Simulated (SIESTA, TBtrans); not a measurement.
# Transport through biphenyldithiolate between adatoms on two Pt(111) faces, 3 x 3 cell, first of a series, part 2 of 2

How does the conductance change along a series of junctions, the first being biphenyldithiolate between adatoms on two Pt(111) faces, 3 x 3 cell? The current runs along the third cell vector; the first and last atoms are layers of the leads.

SIESTA 5.4.2 and TBtrans 5.4.2; PBEsol, numerical atomic orbitals (SZP), PseudoDojo norm-conserving files converted to PSML; Green functions with half-infinite leads (the session's first sound run).

So far, conductance (G₀): step 4 (T(E) at 0 V, case twist 0°) 0.516; step 6 (case twist 30°) 0.317; step 8 (biphenyldithiolate between adatoms on two Pt(111) faces, 3 x 3 …) 0.116.

### Step 9. Self-consistent junction, 0 V, case twist 85°

This step: PBEsol, numerical atomic orbitals (SZP), PseudoDojo norm-conserving files converted to PSML; periodic run of the junction (SIESTA 5.4.2).

System of this step: biphenyldithiolate between adatoms on two Pt(111) faces, 3 x 3 cell. The cell holds 96 atoms: 74 Pt, 2 S, 12 C and 8 H. Cell: a = 8.422 Å, b = 8.422 Å, c = 34.015 Å, α = 90.0°, β = 90.0°, γ = 60.0°. Regions: left electrode layer, 27 atoms (27 Pt); scattering region, 42 atoms (20 Pt, 2 S, 12 C and 8 H); right electrode layer, 27 atoms (27 Pt). The structure's axis is c.

Changed here: twist 85°.

The input, DEV.fdf:

```
SystemLabel DEV
NumberOfAtoms 96
NumberOfSpecies 4
%block ChemicalSpeciesLabel
  1 78 Pt
  2 16 S
  3 6 C
  4 1 H
%endblock ChemicalSpeciesLabel
LatticeConstant 1.0 Ang
%block LatticeVectors
  8.421642 0.000000 0.000000
  4.210821 7.293356 0.000000
  0.000000 0.000000 34.015370
%endblock LatticeVectors
AtomicCoordinatesFormat Ang
%block AtomicCoordinatesAndAtomicSpecies
  0.000000 0.000000 1.146040 1
  1.403607 2.431119 1.146040 1
  2.807214 4.862237 1.146040 1
  2.807214 0.000000 1.146040 1
  4.210821 2.431119 1.146040 1
  5.614428 4.862237 1.146040 1
  5.614428 0.000000 1.146040 1
  7.018035 2.431119 1.146040 1
  8.421642 4.862237 1.146040 1
  1.403607 0.810373 3.438121 1
  2.807214 3.241491 3.438121 1
  4.210821 5.672610 3.438121 1
  4.210821 0.810373 3.438121 1
  5.614428 3.241491 3.438121 1
  7.018035 5.672610 3.438121 1
  7.018035 0.810373 3.438121 1
  8.421642 3.241491 3.438121 1
  9.825249 5.672610 3.438121 1
  2.807214 1.620746 5.730201 1
  4.210821 4.051864 5.730201 1
  5.614428 6.482983 5.730201 1
  5.614428 1.620746 5.730201 1
  7.018035 4.051864 5.730201 1
  8.421642 6.482983 5.730201 1
  8.421642 1.620746 5.730201 1
  9.825249 4.051864 5.730201 1
  11.228856 6.482983 5.730201 1
  4.210821 2.431119 7.793074 1
  4.777267 0.874918 9.460334 2
  4.953139 1.153912 11.207760 3
[... 60 atom lines left out ...]
  5.614428 1.620746 32.869330 1
  7.018035 4.051864 32.869330 1
  8.421642 6.482983 32.869330 1
  8.421642 1.620746 32.869330 1
  9.825249 4.051864 32.869330 1
  11.228856 6.482983 32.869330 1
%endblock AtomicCoordinatesAndAtomicSpecies
XC.Functional GGA
XC.Authors PBEsol
PAO.BasisSize SZP
PAO.EnergyShift 0.01 Ry
PAO.SplitNorm 0.15
Mesh.Cutoff 300 Ry
ElectronicTemperature 300 K
Spin non-polarized
MaxSCFIterations 200
SCF.MustConverge true
SCF.DM.Tolerance 0.0001
SCF.H.Tolerance 0.001 eV
SCF.Mixer.Method Pulay
SCF.Mixer.Weight 0.05
SCF.Mixer.History 10
WriteMullikenPop 1
%block kgrid.MonkhorstPack
  4 0 0 0.0
  0 4 0 0.0
  0 0 2 0.0
%endblock kgrid.MonkhorstPack
%block TS.Elecs
  Left
  Right
%endblock TS.Elecs
%block TS.Elec.Left
  HS ELEC.TSHS
  chemical-potential Left
  semi-inf-direction -A3
  electrode-position 1
  bulk false
  Eta 0.0001 eV
  Out-of-core true
  tbt.Out-of-core false
%endblock TS.Elec.Left
%block TS.Elec.Right
  HS ELEC.TSHS
  chemical-potential Right
  semi-inf-direction +A3
  electrode-position end -1
  bulk false
  Eta 0.0001 eV
  Out-of-core true
  tbt.Out-of-core false
%endblock TS.Elec.Right
%block TS.ChemPots
  Left
  Right
%endblock TS.ChemPots
%block TS.ChemPot.Left
  mu V/2
  contour.eq
    begin
      C-Left
      T-Left
    end
%endblock TS.ChemPot.Left
%block TS.Contour.C-Left
  part circle
  from -120.0 eV + V/2 to -10 kT + V/2
  points 40
  method g-legendre
%endblock TS.Contour.C-Left
%block TS.Contour.T-Left
  part tail
  from prev to inf
  points 10
  method g-fermi
%endblock TS.Contour.T-Left
%block TS.ChemPot.Right
  mu -V/2
  contour.eq
    begin
      C-Right
      T-Right
    end
%endblock TS.ChemPot.Right
%block TS.Contour.C-Right
  part circle
  from -120.0 eV - V/2 to -10 kT - V/2
  points 40
  method g-legendre
%endblock TS.Contour.C-Right
%block TS.Contour.T-Right
  part tail
  from prev to inf
  points 10
  method g-fermi
%endblock TS.Contour.T-Right
TS.Elecs.Neglect.Principal true
TS.Contours.Eq.Pole 2.5 eV
%block TS.Contours.nEq
  neq
%endblock TS.Contours.nEq
%block TS.Contour.nEq.neq
  part line
  from -|V|/2 - 5 kT to |V|/2 + 5 kT
  delta 0.02 eV
  method mid-rule
%endblock TS.Contour.nEq.neq
SaveElectrostaticPotential true
DM.UseSaveDM true
SolutionMethod diagon
TS.HS.Save true
```

Atom lines that are left out differ too.

The run is started by

```
OMP_NUM_THREADS=1 mpirun -n 4 siesta DEV.fdf > s3.scf0.out
```

Wall time 25 min (4 MPI ranks of Arm Neoverse V2, shared host); peak memory 1.6 GiB.

The largest force on an atom between the electrode layers is 2.6 eV/Å, so this geometry lies well off its minimum at this level.

### Step 10. Transmission at zero bias, case twist 85°

This step: PBEsol, numerical atomic orbitals (SZP), PseudoDojo norm-conserving files converted to PSML; Hamiltonian of the periodic cell between leads' self-energies (TBtrans 5.4.2).

The input, TBT.fdf:

```
TS.Voltage 0 eV
TBT.HS DEV.TSHS
%block TBT.k
  4 0 0 0.0
  0 4 0 0.0
  0 0 1 0.0
%endblock TBT.k
%block TBT.Contour.line
  from -1.02 eV to 1.02 eV
  delta 0.04 eV
  method mid-rule
%endblock TBT.Contour.line
TBT.T.Bulk true
TBT.DOS.Gf true
TBT.T.Eig 3
TBT.Elecs.Eta 0.0001 eV
%include DEV.fdf
```

The run is started by

```
OMP_NUM_THREADS=1 mpirun -n 4 tbtrans TBT.fdf > s3.tbt0.out
```

Elapsed: 8.8 min, on 4 MPI ranks; peak memory 0.43 GiB.

One spin. The transmission by energy, zero at the Fermi level:

```
energy (eV)  transmission
     -1.000       0.00606
     -0.920       0.00455
     -0.800        0.0129
     -0.720       0.00501
     -0.600       0.00639
     -0.520       0.00859
     -0.440        0.0103
     -0.320        0.0195
     -0.240        0.0333
     -0.160        0.0476
     -0.040        0.0264
      0.000        0.0232
      0.040        0.0198
      0.160       0.00897
      0.240       0.00659
      0.320       0.00275
      0.440        8.8e-4
      0.520        7.6e-4
      0.600        5.6e-4
      0.720        2.6e-4
      0.800        1.9e-4
      0.920        1.4e-4
      1.000        1.2e-4
```

The conductance is 0.0242 G0, 0.047 times that of the case twist 0°. The largest eigenchannels at the Fermi level pass 0.023 and 7.0e-4 (means over the transverse mesh). The thermopower is positive, since T(E) falls through the Fermi level.

### Step 11. Side by side

The runs compared:

```
     case  conductance (G₀)
 twist 0°            0.5158
twist 30°            0.3171
twist 60°            0.1165
twist 85°           0.02420
```

The runs together. Transmission against energy, zero at the Fermi level:

```
energy (eV)  twist 0°  twist 30°  twist 60°  twist 85°
     -1.000     0.215      0.219      0.107    0.00606
     -0.920     0.239      0.232      0.103    0.00455
     -0.840     0.256      0.260      0.119    0.00475
     -0.760     0.393      0.422      0.210    0.00781
     -0.680     0.410      0.568      0.306    0.00516
     -0.640     0.450      0.611      0.339    0.00614
     -0.600     0.427      0.542      0.289    0.00639
     -0.520     0.442      0.456      0.263    0.00859
     -0.440     0.393      0.360      0.190     0.0103
     -0.360     0.425      0.384      0.210     0.0144
     -0.280     0.546      0.439      0.210     0.0261
     -0.200     0.638      0.407      0.164     0.0414
     -0.120     0.658      0.349      0.122     0.0434
     -0.040     0.556      0.314      0.110     0.0264
      0.000     0.504      0.315      0.116     0.0232
      0.040     0.480      0.313      0.117     0.0198
      0.120     0.382      0.296      0.121     0.0119
      0.200     0.288      0.263      0.113    0.00689
      0.280     0.222      0.241      0.111    0.00405
      0.360    0.0968      0.106     0.0433    0.00183
      0.440    0.0418     0.0394     0.0144     8.8e-4
      0.520    0.0332     0.0309     0.0119     7.6e-4
      0.600    0.0202     0.0178    0.00673     5.6e-4
      0.680    0.0129     0.0111    0.00392     3.2e-4
      0.760   0.00943    0.00816    0.00286     2.2e-4
      0.840   0.00777    0.00669    0.00234     1.7e-4
      0.920   0.00685    0.00584    0.00203     1.4e-4
      1.000   0.00635    0.00534    0.00183     1.2e-4
```

### Step 12. Trend over the series

This step: conductance over a series of junctions (SIESTA post-processed).

The members are gathered to read the trend.

Table of conductance by twist:

```
twist (degrees)  conductance (G0 = 2e²/h, a cell)
            0.0                             0.516
           30.0                             0.317
           60.0                             0.116
           85.0                            0.0242
```

### Step 13. Summary of results

```
conductance, twist 0°  : 0.516 G₀
conductance, twist 85° : 0.0242 G₀
```

The conductance goes from 0.516 to 0.0242 G0 as the twist goes from 0 to 85 degrees, falling at every step. The geometry stands as built, unrelaxed; at zero bias the first case bears forces up to 2.6 eV/Å on atoms away from the electrode layers. Semilocal functionals misplace molecular levels, as a rule towards the Fermi level. The lower face lies in the electrode layer itself, so the junction's own Hamiltonian is kept there and the leads enter by their self-energies alone. The transverse mesh and the energy step were not refined, so the conductance is not shown to be converged. Spin-orbit coupling is left out. Of the session's 16 records, 6 are not shown: repeated electrode runs and relaxations, cycles of the same form as earlier ones, some side tests of settings, or summaries that rest on unsound runs.

[Logs are printed without paths, hosts, clocks, repeated set-up lines and the standing remarks that a program may print on its own settings, such as how far it seeks lower states.]

[Hosts, paths, dates, database ids (printed as entryN), source tags and the programs' standing remarks are cut or masked in the printed files.]
